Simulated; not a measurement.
# Gap series from Li(110) / 3.5 Å vacuum / Li(110)

The current across several gaps between the same faces, first Li(110) / 3.5 Å vacuum / Li(110).

Program: an electronic-structure code. Level of theory: plane-wave DFT, PBE, PAW files; density and current solved under bias between two reservoirs (Landauer), atoms on ideal sites. Results are calculated unless marked as measured.

## Step 1: The starting structure

The cell holds 20 atoms: 20 Li. Cell: a = 3.040 Å, b = 3.040 Å, c = 62.175 Å, α = 90.0°, β = 90.0°, γ = 109.5°. It derives from Li. Regions: left lead, 10 atoms (10 Li); right lead, 10 atoms (10 Li). Vacuum lies along c.

## Step 2: The sweep at 3.5 Å

The density is solved on a 7×7 mesh with one point along the slab's normal, since vacuum closes the cell; the transmission takes a finer 14×14 mesh, because tunnelling weighs small parts of the zone. The current is taken at 300 K, and the energy step of 0.036 eV resolves that Fermi function; the density is filled with the wider smearing of 0.1 eV, which the coarser mesh needs. The outer part of each lead acts as a reservoir.

T

Input file input.yaml:

```yaml
crystal:
  lattice:
    - [1.755, -2.481944802, 0.0]
    - [1.755, 2.481944802, 0.0]
    - [0.0, 0.0, 62.1750064354]
  atoms:
    - { symbol: Li, position: [0.0, 0.0, 0.1125854327] }
    - { symbol: Li, position: [0.5, 0.5, 0.1525041226] }
    - { symbol: Li, position: [0.0, 0.0, 0.1924228125] }
    - { symbol: Li, position: [0.5, 0.5, 0.2323415024] }
    - { symbol: Li, position: [0.0, 0.0, 0.2722601923] }
    - { symbol: Li, position: [0.5, 0.5, 0.3121788822] }
    - { symbol: Li, position: [0.0, 0.0, 0.3520975721] }
    - { symbol: Li, position: [0.5, 0.5, 0.392016262] }
    - { symbol: Li, position: [0.0, 0.0, 0.4319349519] }
    - { symbol: Li, position: [0.5, 0.5, 0.4718536418] }
    - { symbol: Li, position: [0.5, 0.5, 0.5281463582] }
    - { symbol: Li, position: [0.0, 0.0, 0.5680650481] }
    - { symbol: Li, position: [0.5, 0.5, 0.607983738] }
    - { symbol: Li, position: [0.0, 0.0, 0.6479024279] }
    - { symbol: Li, position: [0.5, 0.5, 0.6878211178] }
    - { symbol: Li, position: [0.0, 0.0, 0.7277398077] }
    - { symbol: Li, position: [0.5, 0.5, 0.7676584976] }
    - { symbol: Li, position: [0.0, 0.0, 0.8075771875] }
    - { symbol: Li, position: [0.5, 0.5, 0.8474958774] }
    - { symbol: Li, position: [0.0, 0.0, 0.8874145673] }
kpoints:
  mp_grid: { grid: [7, 7, 1] }
hamiltonian:
  xc: pbe
scf:
  occupations: { method: fermi_dirac, width: 0.1 }
  max_iter: 80
output:
  current_voltage:
    leads: [[4, 6], [14, 16]]
    bias: [0.25, 0.5, 1.0]
    kmesh: [14, 14]
    de: 0.036
    electrode_ends: [9, 10]
  write_potential: true
  write_density: true
  volumetric_format: npy
  elf: true
```

Command:

```sh
> dft run input.yaml --threads 8 --pin off --max-ram 14336MiB --backend cpu --events-out ev --progress --plain --runs-dir out
```

Numbers of over 12 decimals in the logs are rounded to 6 here.

Output:

```text
Engine: dft, aarch64-unknown-linux-gnu
Pseudopotentials: kind: paw
Pseudopotential: Li, paw, valence charge 3, recommended cutoff 420 eV (normal), Li.paw
Functional definition: PBE
  parameter kappa = 0.804
  parameter beta = 0.066725
  exchange = pbe_x(kappa = kappa, mu = beta*pi^2/3)
  correlation = pbe_c(beta = beta)
Crystal: 20 atoms, lattice volume = 541.645 Å³
Basis set: ecut = 420 eV, 10479 PW (Γ)
Bands: 50, of which v1, the nominal top of the filled ones, is band 30 counted from 1 (29 counted from 0)
Symmetry: 8 space group operations
Space group: Cmmm (ITA 65), of the structure as read, at distance tolerance 8.2e-5 Å
k-points: 16 of 49
Non-local potential: Li, projectors of the file, l = 0: 3, l = 1: 2, l = 2: 1
PAW form: soft (Blöchl's): semilocal exchange-correlation on the pseudo side does not see the compensation charge
PAW one-centre angular grid: Li, 110 points (default); XC on 64 Gauss nodes
Initial density: superposition of atomic densities (neutral atoms: chi_scale 0, normalization atom), corrected by the library's trained network
Initial wavefunctions: pseudopotential atomic-orbital guess
Functional: x = pbe(κ = 0.804, μ = 0.219515), c = pbe(β = 0.066725)
SCF iter   1: F=—  HF=-4093.167833 eV  |F-HF|=—  |Δ(HF+E_count)|=         —  Δρ=1.04e-3  dr2=2.32e0  ethr=1.77e-3  ⟨swp⟩=13.2  Hψ=5354  notcnv=0  defer=17
preconditioner: auto → LDOS  [metal: Δε(μ)=0.010 eV  Ē_g=3.742 eV  σ=0.100 eV  W_gap=0.02  n_scr=36 (ndim 8)  ℏωp=7.1 eV  f_vac=0.158  D(μ)=9.70/eV (n_scr^D=34)  β→1.0]
SCF iter   2: F=—  HF=-4093.156024 eV  |F-HF|=—  |Δ(HF+E_count)|=   1.18e-2  Δρ=2.34e-4  dr2=4.54e-3  ethr=1.77e-3  ⟨swp⟩=1.6  Hψ=948  notcnv=0  defer=16
SCF iter   3: F=—  HF=-4093.155873 eV  |F-HF|=—  |Δ(HF+E_count)|=   1.51e-4  Δρ=6.28e-5  dr2=7.51e-5  ethr=7.56e-6  ⟨swp⟩=1.6  Hψ=802  notcnv=0  defer=21
SCF iter   4: F=—  HF=-4093.155899 eV  |F-HF|=—  |Δ(HF+E_count)|=   2.60e-5  Δρ=1.25e-5  dr2=3.55e-6  ethr=1.25e-7  ⟨swp⟩=1.9  Hψ=890  notcnv=0  defer=21
SCF iter   5: F=—  HF=-4093.155900 eV  |F-HF|=—  |Δ(HF+E_count)|=   6.05e-7  Δρ=2.56e-6  dr2=1.61e-7  ethr=5.91e-9  ⟨swp⟩=1.9  Hψ=863  notcnv=0  defer=21
SCF iter   6: F=-4093.155900 eV  HF=-4093.155900 eV  |F-HF|=6.39e-9  |Δ(HF+E_count)|=   2.91e-8  Δρ=6.23e-7  dr2=9.54e-9  ethr=1.67e-10  ⟨swp⟩=18.5  Hψ=2939  notcnv=0
SCF 1 converged in 6 iterations: F = -4093.155900 eV  dr2 = 9.54e-9
  greatest PAW one-centre occupation: 1.000 electrons in one spin orbital (limit 2), on the Li atom at site 19 (counted from 0), in its partial waves of l = 0
bias +0 V, iteration  1: dr2 3.17e-3 eV, mean Fermi level 0.0626 eV
bias +0 V, iteration  2: dr2 7.36e-6 eV, mean Fermi level 0.0645 eV
bias +0 V, iteration  3: dr2 8.82e-7 eV, mean Fermi level 0.0647 eV
bias +0 V, iteration  4: dr2 1.58e-7 eV, mean Fermi level 0.0649 eV
bias +0 V, iteration  5: dr2 7.90e-9 eV, mean Fermi level 0.0650 eV
bias +0.25 V, iteration  1: dr2 1.01e1 eV, mean Fermi level 0.0614 eV
bias +0.25 V, iteration  2: dr2 1.22e-2 eV, mean Fermi level 0.0632 eV
bias +0.25 V, iteration  3: dr2 2.24e-4 eV, mean Fermi level 0.0648 eV
bias +0.25 V, iteration  4: dr2 1.82e-6 eV, mean Fermi level 0.0648 eV
bias +0.25 V, iteration  5: dr2 1.48e-7 eV, mean Fermi level 0.0649 eV
bias +0.25 V, iteration  6: dr2 4.07e-9 eV, mean Fermi level 0.0649 eV
bias +0.5 V, iteration  1: dr2 1.76e-3 eV, mean Fermi level 0.0636 eV
bias +0.5 V, iteration  2: dr2 9.32e-5 eV, mean Fermi level 0.0634 eV
bias +0.5 V, iteration  3: dr2 7.29e-7 eV, mean Fermi level 0.0634 eV
bias +0.5 V, iteration  4: dr2 5.16e-8 eV, mean Fermi level 0.0634 eV
bias +1 V, iteration  1: dr2 7.31e-2 eV, mean Fermi level 0.0562 eV
bias +1 V, iteration  2: dr2 3.05e-3 eV, mean Fermi level 0.0556 eV
bias +1 V, iteration  3: dr2 2.21e-4 eV, mean Fermi level 0.0555 eV
bias +1 V, iteration  4: dr2 3.45e-5 eV, mean Fermi level 0.0556 eV
bias +1 V, iteration  5: dr2 1.70e-5 eV, mean Fermi level 0.0557 eV
bias +1 V, iteration  6: dr2 2.72e-6 eV, mean Fermi level 0.0557 eV
bias +1 V, iteration  7: dr2 2.44e-8 eV, mean Fermi level 0.0557 eV
transmission: 190 of 1824 steps passed
transmission: 366 of 1824 steps passed
[...]
transmission: 1824 of 1824 steps passed
WARN: The output density's exchange-correlation potential varies sharply where the density is thin. Do not read a vacuum level from v_tot or v_xc, or from such a field of the output density. On a cell that repeats whose density bears no net charge and no dipole along the vacuum's axis use v_es (v_loc + v_h of the components); under efield.dipole_correction with no amplitude use v_es + v_field, which holds any externa [...]
SCF converged after 6 iterations
Free energy (F): -4093.155900 eV
Harris-Foulkes:  -4093.155900 eV  (|F-HF|=6.39e-9)
Internal energy: -4092.838921 eV  (E = F + TS)
E sigma→0 (E₀):  -4092.997410 eV
Entropy (-TS):   -0.316978 eV (-15.849 meV/atom)
Fermi energy:    0.064762 eV
--- Per-component energies (eV) ---
  E_band       = -1890.454734
  E_kinetic    = 418.409413
  E_local      = -15015.242164  (includes V_loc(G=0)·N_el)
  E_nonlocal   = -665.552509
  E_hartree    = 6939.837949
  E_xc         = -198.232453
  E_vxc        = -255.071520  (∫ρ·V_xc dr)
  E_paw        = -420.006689  (= ΣΔE_a)
  E_vpaw       = -252.677798  (= ΣTr[D̂ρ^β])
  E_aug_tail   = 0.000250  (compensation charges beyond the density's cutoff)
  E_ewald      = 4847.947284
  E_smearing   = -0.316978  (= −TS)
  E_closure    = -0.000000  (closes the sum)
  Σ components = -4093.155900   (vs F -4093.155900, Δ=0.00e0)
--- Band table (eV; the first three rows and the last of 16) ---
  k-point 0: bands = [... 26 lower, -2.8616, -2.7733, -2.5221, -2.3950, -2.1072, -1.9354, -1.6189, -1.3944, ... 16 higher]
  k-point 1: bands = [... 26 lower, -2.5756, -2.4888, -2.2346, -2.1094, -1.8172, -1.6474, -1.3241, -1.1016, ... 16 higher]
  k-point 2: bands = [... 26 lower, -1.7281, -1.6461, -1.3903, -1.2718, -0.9753, -0.8145, -0.4818, -0.2710, ... 16 higher]
  k-point 15: bands = [... 26 lower, 0.4607, 0.5419, 0.8529, 0.9677, 1.3324, 1.4840, 1.8978, 2.0903, ... 16 higher]
--- Current–voltage curve ---
  leads      : [4, 6] from 7.00 to 29.34 and [14, 16] from 32.84 to 55.18 Å, reservoirs outside 21.21 and 40.96
  electrodes : end at 29.34 and 32.84 Å
  density    : 89 bands, filled at a thermal energy of 1.000e-1 eV; current at 300 K
  bias (V)   current (A)   every other point   every other energy   edges, levels   drop (V)   electrons moved   misfit (meV)   iterations
        +0      0.0000e0            0.0000e0             0.0000e0        0.0000e0     +0.000            0.00e0            7.9   5
     +0.25     1.2271e-5           1.2086e-5            1.2270e-5       4.9581e-9     +0.098           2.11e-3           38.6   6
      +0.5     2.4070e-5           2.3966e-5            2.4072e-5       2.3693e-9     +0.200           4.18e-3           72.8   4
        +1     4.5337e-5           4.6243e-5            4.5344e-5       8.5805e-9     +0.416           7.15e-3          156.6   7
  At 0 V the conductance is 4.9658e-5 S, 5.7002e14 S/m².
```

It took 2.6 min on 8 threads of Arm Neoverse V2, shared host; peak memory 2.9 GiB.

In the SCF lines HF is the Harris–Foulkes energy and dr2 the Hartree energy of the density residual, in eV; the loop may stop once dr2 is under the threshold and the program's other checks hold. Hψ counts applications of the Hamiltonian.

This step gave:

- free energy: -4093.1559 eV
- energy at zero smearing: -4092.9974 eV
- Fermi energy: 0.06476 eV
- conductance at 0 V: 5.70e14 S/m²
- conductance at 0 V per cell: 0.6409 G₀
- current at 0.25 V: 1.23e-5 A
- voltage drop at 0.25 V: 0.09822 V
- current at 0.5 V: 2.41e-5 A
- voltage drop at 0.5 V: 0.2003 V
- current at 1 V: 4.53e-5 A
- voltage drop at 1 V: 0.4161 V
- cell area: 8.712 Å²
- I/V at the lowest positive bias, per cell: 0.6335 G₀

Cell area 8.712 Å². Current through one cell, I against bias:

```
bias (V)  current through one cell, I (μA)
   0.000                                 0
   0.250                              12.3
   0.500                              24.1
   1.000                              45.3
```

Curves for up to five of the biases; the window between the two Fermi levels is ±V/2. The transmission per spin, zone mean by energy, zero at the mean Fermi level; read off at these points:

```csv
energy (eV),0 V,0.25 V,0.5 V,1 V
-0.792,-,-,-,0.420
-0.684,-,-,-,0.463
-0.576,-,-,-,0.491
-0.468,-,-,0.516,0.509
-0.324,-,0.546,0.543,0.536
-0.216,0.582,0.579,0.565,0.551
-0.108,0.611,0.611,0.604,0.572
0.000,0.649,0.634,0.626,0.612
0.108,0.666,0.665,0.645,0.629
0.216,0.676,0.666,0.664,0.641
0.324,-,0.672,0.665,0.639
0.468,-,-,0.652,0.605
0.576,-,-,-,0.593
0.684,-,-,-,0.589
0.792,-,-,-,0.543
```

Table of open channels of the leads at 0 V, zone mean by energy, zero at the Fermi level:

```csv
energy (eV),channels left,channels right
-0.288,0.770,0.770
-0.252,0.801,0.801
-0.216,0.821,0.821
-0.180,0.821,0.821
-0.144,0.821,0.821
-0.108,0.821,0.821
-0.072,0.821,0.821
-0.036,0.852,0.852
0.000,0.883,0.883
0.036,0.883,0.883
0.072,0.883,0.883
0.108,0.883,0.883
0.144,0.883,0.883
0.180,0.903,0.903
0.216,0.903,0.903
0.252,0.903,0.903
0.288,0.883,0.883
```

The Hartree potential energy less that at 0 V, planar mean by z:

| z (Å) | 0.25 V (eV) | 0.5 V (eV) | 1 V (eV) |
| --- | --- | --- | --- |
| 0.0 | 2.4e-4 | 0.00104 | 0.00206 |
| 2.5 | 0.0620 | 0.125 | 0.254 |
| 5.0 | 0.117 | 0.236 | 0.475 |
| 7.5 | 0.125 | 0.249 | 0.493 |
| 10.0 | 0.120 | 0.239 | 0.478 |
| 12.5 | 0.104 | 0.210 | 0.425 |
| 15.0 | 0.0796 | 0.162 | 0.334 |
| 17.5 | 0.0649 | 0.128 | 0.261 |
| 20.0 | 0.0521 | 0.106 | 0.221 |
| 22.5 | 0.0500 | 0.100 | 0.206 |
| 25.0 | 0.0573 | 0.113 | 0.220 |
| 27.5 | 0.0497 | 0.100 | 0.196 |
| 30.0 | 0.0434 | 0.0883 | 0.166 |
| 32.5 | -0.0547 | -0.107 | -0.186 |
| 35.0 | -0.0527 | -0.100 | -0.157 |
| 37.5 | -0.0634 | -0.131 | -0.260 |
| 40.0 | -0.0532 | -0.112 | -0.232 |
| 42.5 | -0.0546 | -0.109 | -0.218 |
| 45.0 | -0.0690 | -0.140 | -0.300 |
| 47.5 | -0.0853 | -0.175 | -0.370 |
| 50.0 | -0.108 | -0.219 | -0.450 |
| 52.5 | -0.121 | -0.241 | -0.489 |
| 55.0 | -0.125 | -0.249 | -0.504 |
| 57.5 | -0.111 | -0.223 | -0.452 |
| 60.0 | -0.0534 | -0.107 | -0.217 |

Electrostatic potential energy in the ca plane at fractional y = 0.000, with atoms of Li within 0.2 Å of it. With pseudopotentials it is smooth inside the atoms' cores, unlike the true potential.

Ten even steps from '0' (-27 eV) to '9' (3 eV), each cell a mean:
```
97200589999999861027899999998400378999999999
98755899999999986568999999998755789999999999
99888999999999998889999999999988899999999999
99999999999999999999999999999999999999999999
99999999999999999999999999999999999999999999
99877899999999988788999999999877889999999999
98512789999999973147999999998622589999999999
97100489999999850016899999998300278999999999
```
Columns run along c (16.0 Å, from fractional 0.71 to 0.97 of the cell; values clipped at the 3rd and 97th percentile), rows up along a (3.0 Å). Atoms in or near the plane, at fractional coordinates: Li at (0.73, 0.00), Li at (0.81, 0.00), Li at (0.89, 0.00).

Valence density in the ca plane at fractional y = 0.000, with atoms of Li within 0.2 Å of it. It is the smooth field of the valence electrons, not physical close to the nuclei.

Values in e/Å³, 5 rows by 16 columns, each cell a mean:
```
0.1 1.8 0.1 0.0 0.1 0.2 1.8 0.1 0.0 0.0 0.2 1.7 0.0 0.0 0.0 0.0
0.0 0.1 0.0 0.0 0.1 0.1 0.1 0.1 0.0 0.0 0.1 0.1 0.0 0.0 0.0 0.0
0.1 0.0 0.1 0.1 0.1 0.1 0.0 0.1 0.1 0.0 0.1 0.0 0.0 0.0 0.0 0.0
0.1 0.1 0.0 0.0 0.1 0.1 0.1 0.1 0.0 0.0 0.1 0.1 0.0 0.0 0.0 0.0
0.2 3.5 0.1 0.0 0.1 0.3 3.4 0.1 0.0 0.0 0.4 3.3 0.0 0.0 0.0 0.0
```
Columns run along c (16.0 Å, from fractional 0.71 to 0.97 of the cell), rows up along a (3.0 Å). Atoms in or near the plane, at fractional coordinates: Li at (0.73, 0.00), Li at (0.81, 0.00), Li at (0.89, 0.00).

ELF in the ca plane at fractional y = 0.000, with atoms of Li within 0.2 Å of it. It is the smooth field of the valence electrons, not physical close to the nuclei.

Ten even steps from '0' (0.02 × 1e-1) to '9' (9.88 × 1e-1), each cell a mean:
```
30498115666665107950256665540289400111000000
41010035665666300101466655552001002221000000
64211356655566531124666555565321244421000000
66545566655566665456666555566776665431000000
65433566655566653345666555566654565431000000
52000146655566410002566555554100023321000000
30154025666665203620366655541045101211000000
20699214666665118970256665530399600111000000
```
Columns run along c (16.0 Å, from fractional 0.71 to 0.97 of the cell), rows up along a (3.0 Å). Atoms in or near the plane, at fractional coordinates: Li at (0.73, 0.00), Li at (0.81, 0.00), Li at (0.89, 0.00).

I/V at 0.25 V is 0.6335 G0 per cell.

By hand: at 1 V the transmission averages 0.586 per spin between −V/2 and V/2, so I ≈ G0 T V = 7.748×10⁻⁵ S × 0.586 × 1 V = 4.5e-5 A, against 4.5e-5 A from the program's sum.

## Step 3: Gap of 4.5 Å, plane to plane

The electrodes are moved to 4.5 Å; the physical settings stay.

h

The cell differs from the one that the last finished run ended in (c 62.175 → 63.175 Å).

Input file input.yaml:

```yaml
crystal:
  lattice:
    - [1.755, -2.481944802, 0.0]
    - [1.755, 2.481944802, 0.0]
    - [0.0, 0.0, 63.1750064354]
  atoms:
    - { symbol: Li, position: [0.0, 0.0, 0.1108033128] }
    - { symbol: Li, position: [0.5, 0.5, 0.150090128] }
    - { symbol: Li, position: [0.0, 0.0, 0.1893769432] }
    - { symbol: Li, position: [0.5, 0.5, 0.2286637584] }
    - { symbol: Li, position: [0.0, 0.0, 0.2679505735] }
    - { symbol: Li, position: [0.5, 0.5, 0.3072373887] }
    - { symbol: Li, position: [0.0, 0.0, 0.3465242039] }
    - { symbol: Li, position: [0.5, 0.5, 0.3858110191] }
    - { symbol: Li, position: [0.0, 0.0, 0.4250978343] }
    - { symbol: Li, position: [0.5, 0.5, 0.4643846495] }
    - { symbol: Li, position: [0.5, 0.5, 0.5356153505] }
    - { symbol: Li, position: [0.0, 0.0, 0.5749021657] }
    - { symbol: Li, position: [0.5, 0.5, 0.6141889809] }
    - { symbol: Li, position: [0.0, 0.0, 0.6534757961] }
    - { symbol: Li, position: [0.5, 0.5, 0.6927626113] }
    - { symbol: Li, position: [0.0, 0.0, 0.7320494265] }
    - { symbol: Li, position: [0.5, 0.5, 0.7713362416] }
    - { symbol: Li, position: [0.0, 0.0, 0.8106230568] }
    - { symbol: Li, position: [0.5, 0.5, 0.849909872] }
    - { symbol: Li, position: [0.0, 0.0, 0.8891966872] }
kpoints:
  mp_grid: { grid: [7, 7, 1] }
hamiltonian:
  xc: pbe
scf:
  occupations: { method: fermi_dirac, width: 0.1 }
  max_iter: 80
output:
  current_voltage:
    leads: [[4, 6], [14, 16]]
    bias: [0.25, 0.5, 1.0]
    kmesh: [14, 14]
    de: 0.036
    electrode_ends: [9, 10]
  write_potential: true
  write_density: true
  volumetric_format: npy
```

Output:

```text
[...]
Crystal: 20 atoms, lattice volume = 550.357 Å³
Basis set: ecut = 420 eV, 10659 PW (Γ)
Bands: 50, of which v1, the nominal top of the filled ones, is band 30 counted from 1 (29 counted from 0)
Symmetry: 8 space group operations
[...]
k-points: 16 of 49
[...]
--- Current–voltage curve ---
[...]
electrodes : end at 29.34 and 33.84 Å
  density    : 90 bands, filled at a thermal energy of 1.000e-1 eV; current at 300 K
[...]
+0.25     6.4992e-6           6.4800e-6            6.4994e-6      3.0669e-10     +0.178           3.19e-3           19.3   6
      +0.5     1.2592e-5           1.2668e-5            1.2592e-5      3.0159e-10     +0.362           6.10e-3           30.3   5
[...]
At 0 V the conductance is 2.6213e-5 S, 3.0090e14 S/m².
[key lines of the parts left out:]
SCF converged after 6 iterations
Free energy (F): -4092.978100 eV
Fermi energy:    0.024369 eV
```

Run time: 2.7 min. Hardware: 8 threads; peak memory 2.8 GiB.

Numbers from this step:

- free energy: -4092.9781 eV
- energy at zero smearing: -4092.8176 eV
- Fermi energy: 0.02437 eV
- conductance at 0 V: 3.01e14 S/m²
- conductance at 0 V per cell: 0.3383 G₀
- current at 0.25 V: 6.50e-6 A
- voltage drop at 0.25 V: 0.1785 V
- current at 0.5 V: 1.26e-5 A
- voltage drop at 0.5 V: 0.3622 V
- current at 1 V: 2.24e-5 A
- voltage drop at 1 V: 0.7466 V
- I/V at the lowest positive bias, per cell: 0.3355 G₀

Cell area 8.712 Å². Table of current through one cell, I by bias:

| bias (V) | current through one cell, I (μA) |
| --- | --- |
| 0.000 | 0 |
| 0.250 | 6.50 |
| 0.500 | 12.6 |
| 1.000 | 22.4 |

I/V at 0.25 V is 0.3355 G0 per cell, against 0.6335 at 3.5 Å.

(Part 1 of 2 ends here.)

[Logs are printed without paths, hosts, clocks, repeated set-up lines and the standing remarks that a program may print on its own settings, such as how far it seeks lower states.]

[Hosts, paths, dates, database ids (printed as entryN), source tags and the programs' standing remarks are cut or masked in the printed files.]
